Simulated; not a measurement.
```cif
data_ta2cs2
_symmetry_space_group_name_H-M 'P 1'
_symmetry_Int_Tables_number 1
_cell_length_a 3.2568
_cell_length_b 3.2568
_cell_length_c 32.5588
_cell_angle_alpha 90.000
_cell_angle_beta 90.000
_cell_angle_gamma 120.000
_cell_volume 299.07
loop_
_atom_site_label
_atom_site_type_symbol
_atom_site_fract_x
_atom_site_fract_y
_atom_site_fract_z
_atom_site_occupancy
S1 S 0.33333 0.66667 0.27642 1
Ta2 Ta 0.66667 0.33333 0.32642 1
C3 C 0.00000 0.00000 0.36274 1
Ta4 Ta 0.33333 0.66667 0.39920 1
S5 S 0.66667 0.33333 0.44903 1
S6 S 0.66667 0.33333 0.55097 1
Ta7 Ta 0.00000 0.00000 0.60080 1
C8 C 0.33333 0.66667 0.63726 1
Ta9 Ta 0.66667 0.33333 0.67358 1
S10 S 0.00000 0.00000 0.72358 1
_calc_subject 'Ta2CS2 MXene bilayer (AB) in a perpendicular field'
_calc_method 'plane-wave DFT, PBE-D3(BJ), built-in PAW (and 2 further levels or steps)'
_calc_program 'unnamed code'
_calc_settings_of_one_run 'cutoff 420 eV, 18×18×1 k-mesh, smearing width 0.02585 eV, 2 layers, stack Ta2CS2 MXene bilayer (AB), PAW set soft 2'
_calc_cost '11 runs, 12 min in all on 4 threads of Arm Neoverse V1, shared host (the runs of this entry)'
_calc_notes 'The program’s warnings: xc potential rough in thin density. The main runs have no spin polarisation; a magnetic state could lie lower and would change these results. The field series itself is without spin-orbit coupling. The MXene’s terminations sit over the metal atoms of its far layer; the site over carbon or nitrogen, which some compounds prefer, was not run.'
_calc_gap_without_field 'none'
_calc_work_function_upper_face '5.39 eV'
_calc_equivalent_conductor_thickness_atoms_held '16.4 Å'
```

[Logs are printed without paths, hosts, clocks, repeated set-up lines and the standing remarks that a program may print on its own settings, such as how far it seeks lower states.]

[Hosts, paths, dates, database ids (printed as entryN), source tags and the programs' standing remarks are cut or masked in the printed files.]

[Maps of the electrostatic potential energy from the program leave out the sawtooth potential of an applied field or a dipole correction, so their vacuum need not be flat; planar profiles and work functions include it.]
